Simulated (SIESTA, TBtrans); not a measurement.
# Transport through 9 atomic layers of ZnS(001), S-terminated, between Pt(100) leads (relaxed at zero bias, lead layers held)

A study of how the conductance of 9 atomic layers of ZnS(001), S-terminated, between Pt(100) leads (relaxed at zero bias, lead layers held) changes with the level of theory. The current runs along the third cell vector; the first and last atoms are layers of the leads.

Calculated with SIESTA 5.4.2 and TBtrans 5.4.2; PBE, numerical atomic orbitals (DZP), PseudoDojo norm-conserving files converted to PSML; other levels are named step by step, in the first sound run; inputs show where later runs differ.

This is a report of a sequence of runs, with most program output left out.

## 1. The structure

The cell holds 35 atoms: 26 Pt, 5 S and 4 Zn. Its edges and angles: a = 3.970 Å, b = 3.970 Å, c = 37.431 Å, α = 90.0°, β = 90.0°, γ = 90.0°. Regions: left electrode layer, 8 atoms (8 Pt); scattering region, 19 atoms (10 Pt, 5 S and 4 Zn); right electrode layer, 8 atoms (8 Pt). The structure's axis is c.

## 2. Relaxing the channel

The cell was put together by a script, and a conductance hangs on how the channel binds, so the channel relaxes first, in a cell of fixed length. The input lists the atoms that are held; the electrode layers are among them, since they must match the electrode run.

RELAX.fdf

```
SystemLabel RELAX
NumberOfAtoms 35
NumberOfSpecies 3
%block ChemicalSpeciesLabel
  1 78 Pt
  2 16 S
  3 30 Zn
%endblock ChemicalSpeciesLabel
LatticeConstant 1.0 Ang
%block LatticeVectors
  3.970000 0.000000 0.000000
  0.000000 3.970000 0.000000
  0.000000 0.000000 37.430606
%endblock LatticeVectors
AtomicCoordinatesFormat Ang
%block AtomicCoordinatesAndAtomicSpecies
  0.000000 0.000000 0.992500 1
  1.985000 1.985000 0.992500 1
  1.985000 0.000000 2.977500 1
  0.000000 1.985000 2.977500 1
  0.000000 0.000000 4.962500 1
  1.985000 1.985000 4.962500 1
  1.985000 0.000000 6.947500 1
  0.000000 1.985000 6.947500 1
  0.000000 0.000000 8.932500 1
  1.985000 1.985000 8.932500 1
  1.985000 0.000000 10.917500 1
  0.000000 1.985000 10.917500 1
  0.000000 0.000000 12.420788 2
  1.985000 0.000000 13.746292 3
  1.985000 1.985000 15.071796 2
  0.000000 1.985000 16.397299 3
  0.000000 0.000000 17.722803 2
  1.985000 0.000000 19.048307 3
  1.985000 1.985000 20.373810 2
  0.000000 1.985000 21.699314 3
  0.000000 0.000000 23.024818 2
  1.985000 0.000000 24.528106 1
  0.000000 1.985000 24.528106 1
  0.000000 0.000000 26.513106 1
  1.985000 1.985000 26.513106 1
  1.985000 0.000000 28.498106 1
  0.000000 1.985000 28.498106 1
  0.000000 0.000000 30.483106 1
  1.985000 1.985000 30.483106 1
  1.985000 0.000000 32.468106 1
  0.000000 1.985000 32.468106 1
  0.000000 0.000000 34.453106 1
  1.985000 1.985000 34.453106 1
  1.985000 0.000000 36.438106 1
  0.000000 1.985000 36.438106 1
%endblock AtomicCoordinatesAndAtomicSpecies
XC.Functional GGA
XC.Authors PBE
PAO.BasisSize DZP
PAO.EnergyShift 0.01 Ry
PAO.SplitNorm 0.15
Mesh.Cutoff 200 Ry
ElectronicTemperature 1200 K
Spin non-polarized
MaxSCFIterations 100
SCF.MustConverge false
SCF.DM.Tolerance 0.001
SCF.H.Tolerance 0.01 eV
SCF.Mixer.Method Pulay
SCF.Mixer.Weight 0.1
SCF.Mixer.History 8
WriteMullikenPop 1
%block kgrid.MonkhorstPack
  4 0 0 0.0
  0 4 0 0.0
  0 0 1 0.0
%endblock kgrid.MonkhorstPack
Diag.ParallelOverK true
MD.TypeOfRun Broyden
MD.Steps 14
MD.MaxForceTol 0.1 eV/Ang
MD.MaxDispl 0.15 Ang
Geometry.Must.Converge false
WriteForces true
WriteMDXmol true
%block Geometry.Constraints
  atom [1 -- 8]
  atom [28 -- 35]
%endblock Geometry.Constraints
```

Run with:

```
OMP_NUM_THREADS=1 mpirun -n 4 siesta RELAX.fdf > relax.out
```

Wall time 7.9 min (4 MPI ranks of Intel Xeon Platinum 8559C (Emerald Rapids), shared host); peak memory 1.2 GiB.

The steps of the relaxation:

```csv
step,energy less that of the first step (eV)
1,0.0000
2,-0.0579
3,-0.1480
4,-0.1806
5,-0.1834
6,-0.1936
```

The atoms that moved most (Å):

```csv
atom,dx,dy,dz,length
Pt12,0.000,0.000,0.121,0.121
Pt22,0.000,0.000,-0.120,0.120
Pt23,0.000,0.000,0.085,0.085
Pt11,0.000,0.000,-0.081,0.081
Pt25,0.000,0.000,0.073,0.073
Pt10,0.000,0.000,-0.065,0.065
S13,0.000,0.000,0.043,0.043
S21,0.000,0.000,-0.042,0.042
```

Final coordinates:

```xyz
35
Lattice="3.9700 0.0000 0.0000 0.0000 3.9700 0.0000 0.0000 0.0000 37.4306" Properties=species:S:1:pos:R:3 pbc="T T T"
Pt    0.0000    0.0000    0.9925
Pt    1.9850    1.9850    0.9925
Pt    1.9850    0.0000    2.9775
Pt    0.0000    1.9850    2.9775
Pt    0.0000    0.0000    4.9625
Pt    1.9850    1.9850    4.9625
Pt    1.9850    0.0000    6.9475
Pt    0.0000    1.9850    6.9475
Pt    0.0000    0.0000    8.9531
Pt    1.9850    1.9850    8.8673
Pt    1.9850    0.0000   10.8368
Pt    0.0000    1.9850   11.0383
S     0.0000    0.0000   12.4634
Zn    1.9850    0.0000   13.7773
S     1.9850    1.9850   15.0898
Zn    0.0000    1.9850   16.4081
S     0.0000    0.0000   17.7230
Zn    1.9850    0.0000   19.0377
S     1.9850    1.9850   20.3558
Zn    0.0000    1.9850   21.6689
S     0.0000    0.0000   22.9827
Pt    1.9850    0.0000   24.4081
Pt    0.0000    1.9850   24.6127
Pt    0.0000    0.0000   26.4990
Pt    1.9850    1.9850   26.5864
Pt    1.9850    0.0000   28.5183
Pt    0.0000    1.9850   28.5051
Pt    0.0000    0.0000   30.4831
Pt    1.9850    1.9850   30.4831
Pt    1.9850    0.0000   32.4681
Pt    0.0000    1.9850   32.4681
Pt    0.0000    0.0000   34.4531
Pt    1.9850    1.9850   34.4531
Pt    1.9850    0.0000   36.4381
Pt    0.0000    1.9850   36.4381
```

This step gave:

* free energy: -116613.5521 eV
* Fermi energy: -1.983 eV
* orbitals: 635
* largest force component on a free atom: 0.06763 eV/Å
* geometry steps: 7

The path lists 6 of the run's 7 geometries; the energy of the last one is missing from the table. From the first geometry to the last the energy changes by -0.196 eV.

## 3. One principal layer of the lead

This step: PBE, numerical atomic orbitals (DZP), PseudoDojo norm-conserving files converted to PSML; periodic bulk run (SIESTA 5.4.2).

System of this step: principal layer of the lead. The cell holds 8 atoms: 8 Pt. Its edges and angles: a = 3.970 Å, b = 3.970 Å, c = 7.940 Å, α = 90.0°, β = 90.0°, γ = 90.0°. The structure's axis is c.

The half-infinite leads enter through self-energies, which come from the Hamiltonian of one bulk principal layer. This run also gives the lead's Fermi level, to which the junction is matched.

ELEC.fdf

```
SystemLabel ELEC
NumberOfAtoms 8
NumberOfSpecies 3
%block ChemicalSpeciesLabel
  1 78 Pt
  2 16 S
  3 30 Zn
%endblock ChemicalSpeciesLabel
LatticeConstant 1.0 Ang
%block LatticeVectors
  3.970000 0.000000 0.000000
  0.000000 3.970000 0.000000
  0.000000 0.000000 7.940000
%endblock LatticeVectors
AtomicCoordinatesFormat Ang
%block AtomicCoordinatesAndAtomicSpecies
  0.000000 0.000000 0.992500 1
  1.985000 1.985000 0.992500 1
  1.985000 0.000000 2.977500 1
  0.000000 1.985000 2.977500 1
  0.000000 0.000000 4.962500 1
  1.985000 1.985000 4.962500 1
  1.985000 0.000000 6.947500 1
  0.000000 1.985000 6.947500 1
%endblock AtomicCoordinatesAndAtomicSpecies
XC.Functional GGA
XC.Authors PBE
PAO.BasisSize DZP
PAO.EnergyShift 0.01 Ry
PAO.SplitNorm 0.15
Mesh.Cutoff 300 Ry
ElectronicTemperature 300 K
Spin non-polarized
MaxSCFIterations 200
SCF.MustConverge true
SCF.DM.Tolerance 0.0001
SCF.H.Tolerance 0.001 eV
SCF.Mixer.Method Pulay
SCF.Mixer.Weight 0.05
SCF.Mixer.History 10
WriteMullikenPop 1
%block kgrid.MonkhorstPack
  8 0 0 0.0
  0 8 0 0.0
  0 0 12 0.0
%endblock kgrid.MonkhorstPack
Diag.ParallelOverK true
TS.HS.Save true
TS.DE.Save true
```

Run with:

```
OMP_NUM_THREADS=1 mpirun -n 4 siesta ELEC.fdf > periodic.lead.out
```

Run time: 24 s. Hardware: 4 MPI ranks; peak memory 0.86 GiB.

Numbers from this step:

| Quantity | Value |
| --- | --- |
| free energy | -28419.9113 eV |
| Fermi energy | -2.060 eV |
| orbitals | 152 |
| largest coupling past the next principal layer | 0 eV |

SIESTA lists orbital radii in bohr. The longest on the lead's atoms, 6.39 bohr, is 3.38 Å, so two such orbitals overlap up to 6.77 Å; the nearest atoms of layers two apart are 10.12 Å apart. The projectors of the pseudopotentials let the Hamiltonian reach a little farther than the overlap.

The open system couples each principal layer to its neighbours alone. The stored Hamiltonian has no element past the next layer.

## 4. Self-consistent junction, 0 V, case PBE, DZP, periodic

This step: PBE, numerical atomic orbitals (DZP), PseudoDojo norm-conserving files converted to PSML; periodic run of the junction (SIESTA 5.4.2).

System of this step: 9 atomic layers of ZnS(001), S-terminated, between Pt(100) leads as built, then relaxed. The cell holds 35 atoms: 26 Pt, 5 S and 4 Zn. Cell: a = 3.970 Å, b = 3.970 Å, c = 37.431 Å, α = 90.0°, β = 90.0°, γ = 90.0°. Regions: left electrode layer, 8 atoms (8 Pt); scattering region, 19 atoms (10 Pt, 5 S and 4 Zn); right electrode layer, 8 atoms (8 Pt). The structure's axis is c.

The junction runs as a periodic cell, and its Hamiltonian is saved for the transmission.

DEV.fdf

```
SystemLabel DEV
NumberOfAtoms 35
NumberOfSpecies 3
%block ChemicalSpeciesLabel
  1 78 Pt
  2 16 S
  3 30 Zn
%endblock ChemicalSpeciesLabel
LatticeConstant 1.0 Ang
%block LatticeVectors
  3.970000 0.000000 0.000000
  0.000000 3.970000 0.000000
  0.000000 0.000000 37.430606
%endblock LatticeVectors
AtomicCoordinatesFormat Ang
%block AtomicCoordinatesAndAtomicSpecies
  0.000000 0.000000 0.992500 1
  1.985000 1.985000 0.992500 1
  1.985000 0.000000 2.977500 1
  0.000000 1.985000 2.977500 1
  0.000000 0.000000 4.962500 1
  1.985000 1.985000 4.962500 1
  1.985000 0.000000 6.947500 1
  0.000000 1.985000 6.947500 1
  0.000000 0.000000 8.953090 1
  1.985000 1.985000 8.867328 1
  1.985000 -0.000000 10.836840 1
  -0.000000 1.985000 11.038326 1
  0.000000 0.000000 12.463416 2
  1.985000 -0.000000 13.777288 3
  1.985000 1.985000 15.089762 2
  -0.000000 1.985000 16.408118 3
  0.000000 0.000000 17.722965 2
  1.985000 0.000000 19.037741 3
  1.985000 1.985000 20.355769 2
  -0.000000 1.985000 21.668928 3
  -0.000000 -0.000000 22.982651 2
  1.985000 -0.000000 24.408060 1
  0.000000 1.985000 24.612738 1
  -0.000000 0.000000 26.498987 1
  1.985000 1.985000 26.586366 1
  1.985000 -0.000000 28.518259 1
  0.000000 1.985000 28.505140 1
  0.000000 0.000000 30.483106 1
  1.985000 1.985000 30.483106 1
  1.985000 0.000000 32.468106 1
  0.000000 1.985000 32.468106 1
  0.000000 0.000000 34.453106 1
  1.985000 1.985000 34.453106 1
  1.985000 0.000000 36.438106 1
  0.000000 1.985000 36.438106 1
%endblock AtomicCoordinatesAndAtomicSpecies
XC.Functional GGA
XC.Authors PBE
PAO.BasisSize DZP
PAO.EnergyShift 0.01 Ry
PAO.SplitNorm 0.15
Mesh.Cutoff 300 Ry
ElectronicTemperature 300 K
Spin non-polarized
MaxSCFIterations 200
SCF.MustConverge true
SCF.DM.Tolerance 0.0001
SCF.H.Tolerance 0.001 eV
SCF.Mixer.Method Pulay
SCF.Mixer.Weight 0.05
SCF.Mixer.History 10
WriteMullikenPop 1
%block kgrid.MonkhorstPack
  8 0 0 0.0
  0 8 0 0.0
  0 0 2 0.0
%endblock kgrid.MonkhorstPack
%block TS.Elecs
  Left
  Right
%endblock TS.Elecs
%block TS.Elec.Left
  HS ELEC.TSHS
  DM-init bulk
  chemical-potential Left
  semi-inf-direction -A3
  electrode-position 1
  bulk true
  Eta 0.0001 eV
  Out-of-core false
  tbt.Out-of-core false
%endblock TS.Elec.Left
%block TS.Elec.Right
  HS ELEC.TSHS
  DM-init bulk
  chemical-potential Right
  semi-inf-direction +A3
  electrode-position end -1
  bulk true
  Eta 0.0001 eV
  Out-of-core false
  tbt.Out-of-core false
%endblock TS.Elec.Right
%block TS.ChemPots
  Left
  Right
%endblock TS.ChemPots
%block TS.ChemPot.Left
  mu V/2
  contour.eq
    begin
      C-Left
      T-Left
    end
%endblock TS.ChemPot.Left
%block TS.Contour.C-Left
  part circle
  from -150.0 eV + V/2 to -10 kT + V/2
  points 40
  method g-legendre
%endblock TS.Contour.C-Left
%block TS.Contour.T-Left
  part tail
  from prev to inf
  points 10
  method g-fermi
%endblock TS.Contour.T-Left
%block TS.ChemPot.Right
  mu -V/2
  contour.eq
    begin
      C-Right
      T-Right
    end
%endblock TS.ChemPot.Right
%block TS.Contour.C-Right
  part circle
  from -150.0 eV - V/2 to -10 kT - V/2
  points 40
  method g-legendre
%endblock TS.Contour.C-Right
%block TS.Contour.T-Right
  part tail
  from prev to inf
  points 10
  method g-fermi
%endblock TS.Contour.T-Right
TS.Elecs.Neglect.Principal true
TS.Contours.Eq.Pole 2.5 eV
%block TS.Contours.nEq
  neq
%endblock TS.Contours.nEq
%block TS.Contour.nEq.neq
  part line
  from -|V|/2 - 5 kT to |V|/2 + 5 kT
  delta 0.02 eV
  method mid-rule
%endblock TS.Contour.nEq.neq
Diag.ParallelOverK true
SaveElectrostaticPotential true
DM.UseSaveDM true
SolutionMethod diagon
TS.HS.Save true
```

Run with:

```
OMP_NUM_THREADS=1 mpirun -n 4 siesta DEV.fdf > periodic.scf0.out
```

It took 9.4 min on 4 MPI ranks; peak memory 1.4 GiB.

This step gave:

```
free energy  : -116612.9508 eV
Fermi energy : -1.969 eV
orbitals     : 635
lead step    : -0.01315 eV
```

This run is periodic; the leads' self-energies come in only at the next step. Counted from each run's Fermi level, the end layer's on-site energies lie 0.013 eV from those of the bulk electrode, a small step on average.

## 5. T(E) at 0 V, case PBE, DZP, periodic

This step: PBE, numerical atomic orbitals (DZP), PseudoDojo norm-conserving files converted to PSML; Hamiltonian of the periodic cell between leads' self-energies (TBtrans 5.4.2).

With the Hamiltonian fixed, the transmission follows on an energy grid along the real axis; no further self-consistency is needed.

TBT.fdf

```
TS.Voltage 0 eV
TBT.HS DEV.TSHS
%block TBT.k
  14 0 0 0.0
  0 14 0 0.0
  0 0 1 0.0
%endblock TBT.k
%block TBT.Contour.line
  from -1.02 eV to 1.02 eV
  delta 0.04 eV
  method mid-rule
%endblock TBT.Contour.line
TBT.T.Bulk true
TBT.DOS.Gf true
TBT.T.Eig 0
TBT.Elecs.Eta 0.0001 eV
%include DEV.fdf
```

Run with:

```
OMP_NUM_THREADS=1 mpirun -n 4 tbtrans TBT.fdf > periodic.tbt0.out
```

Wall time 6.6 min (4 MPI ranks); peak memory 0.25 GiB.

This step gave:

```
transmission at the Fermi level : 0.008125
open channels of the lead       : 4.118
conductance                     : 0.009748 G₀
conductance per area            : 4.79e12 S/m²
```

One spin. The transmission by energy, zero at the Fermi level:

```csv
energy (eV),transmission
-1.000,0.00352
-0.920,0.00347
-0.800,0.00339
-0.720,0.00382
-0.600,0.00362
-0.520,0.00372
-0.440,0.00396
-0.320,0.00468
-0.240,0.00533
-0.160,0.00663
-0.080,0.0126
-0.040,0.00754
0.000,0.00813
0.040,0.0104
0.160,0.0214
0.240,0.0253
0.320,0.0181
0.440,0.0242
0.520,0.00993
0.600,0.0105
0.720,0.0136
0.800,0.0177
0.920,0.0269
1.000,0.0345
```

At the mean Fermi level; k in fractions of b1, b2. Transmission by k, the first 40 of 100 rows:

```csv
k1,k2,weight,t
-0.4286,0,0.0102,0.001925
-0.3571,0,0.0102,0.002769
-0.2857,0,0.0102,0.002445
-0.2143,0,0.0102,0.007267
-0.1429,0,0.0102,0.1072
-0.07143,0,0.0102,0.1083
0,0,0.005102,0.09205
0.5,0,0.005102,0.001683
-0.4286,0.07143,0.0102,0.002092
-0.3571,0.07143,0.0102,0.003936
-0.2857,0.07143,0.0102,0.002633
-0.2143,0.07143,0.0102,0.01198
-0.1429,0.07143,0.0102,0.005276
-0.07143,0.07143,0.0102,0.03885
0,0.07143,0.0102,0.1085
0.07143,0.07143,0.0102,0.03885
0.1429,0.07143,0.0102,0.005276
0.2143,0.07143,0.0102,0.01198
0.2857,0.07143,0.0102,0.002633
0.3571,0.07143,0.0102,0.003936
0.4286,0.07143,0.0102,0.002092
0.5,0.07143,0.0102,0.001448
-0.4286,0.1429,0.0102,8.48e-4
-0.3571,0.1429,0.0102,3.49e-4
-0.2857,0.1429,0.0102,0.001194
-0.2143,0.1429,0.0102,0.001023
-0.1429,0.1429,0.0102,0.01752
-0.07143,0.1429,0.0102,0.005249
0,0.1429,0.0102,0.1004
0.07143,0.1429,0.0102,0.005249
0.1429,0.1429,0.0102,0.01752
0.2143,0.1429,0.0102,0.001023
0.2857,0.1429,0.0102,0.001194
0.3571,0.1429,0.0102,3.49e-4
0.4286,0.1429,0.0102,8.48e-4
0.5,0.1429,0.0102,6.06e-4
-0.4286,0.2143,0.0102,4.04e-5
-0.3571,0.2143,0.0102,2.85e-4
-0.2857,0.2143,0.0102,0.001168
-0.2143,0.2143,0.0102,0.002386
```

Mulliken DOS an atom, one spin over height of the atomic layer and energy from the Fermi level.

Values in states/eV, 22 rows by 14 columns, each cell a mean:
```
0.14 0.13 0.08 0.05 0.02 0.02 0.01 0.02 0.02 0.05 0.08 0.13 0.13 0.13
0.15 0.13 0.08 0.05 0.02 0.01 0.01 0.01 0.02 0.05 0.08 0.13 0.14 0.13
0.16 0.14 0.08 0.04 0.02 0.01 0.01 0.01 0.02 0.04 0.08 0.14 0.15 0.16
0.19 0.15 0.09 0.04 0.02 0.01 0.01 0.01 0.02 0.04 0.09 0.15 0.18 0.21
0.19 0.18 0.13 0.04 0.02 0.01 0.01 0.01 0.02 0.04 0.13 0.18 0.17 0.16
0.23 0.29 0.28 0.04 0.03 0.01 0.01 0.01 0.02 0.04 0.27 0.28 0.21 0.17
0.32 0.28 0.22 0.04 0.03 0.01 0.01 0.01 0.03 0.04 0.22 0.28 0.32 0.22
0.50 0.38 0.25 0.05 0.03 0.01 0.01 0.01 0.03 0.05 0.25 0.38 0.43 0.45
0.60 0.51 0.27 0.05 0.03 0.01 0.01 0.01 0.03 0.05 0.27 0.51 0.54 0.61
0.89 0.62 0.28 0.06 0.03 0.01 0.01 0.01 0.03 0.05 0.28 0.61 0.77 0.89
0.95 0.69 0.26 0.06 0.03 0.01 0.01 0.01 0.03 0.06 0.26 0.69 0.87 1.03
1.02 0.73 0.25 0.06 0.04 0.01 0.01 0.01 0.04 0.06 0.26 0.74 0.96 1.10
1.07 0.76 0.23 0.07 0.04 0.01 0.01 0.01 0.04 0.07 0.24 0.78 1.01 1.16
1.05 0.73 0.21 0.06 0.04 0.01 0.01 0.01 0.04 0.06 0.21 0.75 1.00 1.12
0.91 0.63 0.18 0.05 0.03 0.01 0.01 0.01 0.03 0.05 0.18 0.63 0.85 0.87
0.82 0.59 0.17 0.05 0.03 0.01 0.01 0.01 0.03 0.05 0.17 0.60 0.77 0.72
0.81 0.54 0.15 0.04 0.02 0.00 0.01 0.00 0.02 0.04 0.15 0.54 0.78 0.67
0.80 0.53 0.14 0.04 0.02 0.00 0.01 0.00 0.02 0.04 0.14 0.54 0.77 0.74
0.71 0.53 0.14 0.04 0.02 0.00 0.01 0.00 0.02 0.04 0.14 0.53 0.69 0.58
0.68 0.53 0.13 0.03 0.02 0.00 0.01 0.00 0.02 0.03 0.13 0.53 0.67 0.50
0.69 0.59 0.13 0.03 0.02 0.00 0.01 0.00 0.02 0.03 0.13 0.57 0.66 0.54
0.68 0.61 0.14 0.03 0.02 0.00 0.01 0.00 0.02 0.03 0.13 0.59 0.64 0.56
```
Columns: height of the atomic layer (Å) from 8.91 to 28.5 (not evenly spaced); rows upwards: energy from the Fermi level (eV) from -1 to 1.

One spin. Table of open channels of the lead by energy, zero at the Fermi level:

```csv
energy (eV),open channels of the lead
-1.000,3.94
-0.960,3.92
-0.880,3.98
-0.840,3.83
-0.800,3.92
-0.720,4.00
-0.680,3.92
-0.640,4.12
-0.560,4.46
-0.520,4.26
-0.440,4.26
-0.400,4.26
-0.360,4.38
-0.280,4.67
-0.240,4.79
-0.200,5.02
-0.120,4.89
-0.080,4.75
-0.040,4.44
0.000,4.12
0.040,3.74
0.080,3.53
0.120,3.07
0.200,2.47
0.240,2.45
0.280,2.37
0.360,1.88
0.400,1.86
0.440,1.87
0.520,1.58
0.560,1.58
0.640,1.70
0.680,1.74
0.720,1.78
0.800,1.70
0.840,1.70
0.880,1.70
0.960,1.70
1.000,1.70
```

One spin; device region. Table of density of states, device by energy, zero at the Fermi level; read off at these points:

```csv
energy (eV),"density of states, device (states/eV)"
-1.000,6.49
-0.920,7.05
-0.800,6.11
-0.720,6.30
-0.600,7.02
-0.520,7.04
-0.440,7.30
-0.320,8.38
-0.240,10.1
-0.200,10.4
-0.160,10.4
-0.040,9.32
0.000,10.5
0.040,8.74
0.160,7.52
0.240,6.68
0.320,5.55
0.440,3.21
0.520,3.03
0.600,2.09
0.720,2.18
0.800,1.76
0.920,1.68
1.000,1.66
```

The conductance is 0.00975 G0. That is a thermal mean; T at the Fermi level itself gives 0.00813 G0, and T(E) is not smooth near it. By hand: With G0 = 2e²/h = 77.48 µS, G = 0.00975 × 77.48 µS = 0.755 µS, a resistance of 1.32 MΩ a cell. Per area that is a resistance of 0.209 Ω µm². The largest transmission lies at k = (0.00, 0.07), 0.11.

(Continued in part 2 of 2.)

[Logs are printed without paths, hosts, clocks, repeated set-up lines and the standing remarks that a program may print on its own settings, such as how far it seeks lower states.]

[Hosts, paths, dates, database ids (printed as entryN), source tags and the programs' standing remarks are cut or masked in the printed files.]
